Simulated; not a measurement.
Some values are withheld and marked by numbers in brackets.

```xyz
14
Lattice="14.060 0.000 0.000 0.000 14.500 0.000 0.000 0.000 2.503" Properties=species:S:1:pos:R:3 subject="Cu wire along [110], 14 atoms a period: bands along the axis" method="DFT PBE, plane waves, PAW; relaxation of a wire's period; PAW set soft_1 (and 1 further level or step)" program="unnamed code" settings_of_one_run="cutoff 420 eV, 1×1×32 k-mesh, Fermi-Dirac occupations, smearing width 0.05 eV, PAW set soft 1" cost="2 runs, 6.1 min in all on 4 threads of Arm Neoverse V1, shared host (the runs of this entry)" notes="Values taken over the cell’s volume include its vacuum." cell_length_pbe="2.503 Å" ballistic_conductance_by_band_crossings_a_lower_bound_pbe="[1]"
Cu    5.194    4.683    0.000
Cu    5.202    7.250    0.000
Cu    8.866    4.683    0.000
Cu    8.858    7.250    0.000
Cu    3.463    5.984    1.252
Cu    3.463    8.516    1.252
Cu    7.030    3.525    1.252
Cu    7.030    5.993    1.252
Cu    7.030    8.507    1.252
Cu    7.030   10.975    1.252
Cu   10.597    5.984    1.252
Cu   10.597    8.516    1.252
Cu    5.194    9.817    0.000
Cu    8.866    9.817    0.000
```

Fill in the bracketed values.

[1] ballistic conductance by band crossings, a lower bound, PBE (Cu wire along [110], 14 atoms a period): 10 G₀. Under PBE the cell's length is 2.50 Å, and the bands cross the Fermi level 10 times between Γ and Z, which gives a perfect wire at least 10 G₀ (opposite crossings within one step of the path cancel in such a count).

[Logs are printed without paths, hosts, clocks, repeated set-up lines and the standing remarks that a program may print on its own settings, such as how far it seeks lower states.]

[Hosts, paths, dates, database ids (printed as entryN), source tags and the programs' standing remarks are cut or masked in the printed files.]
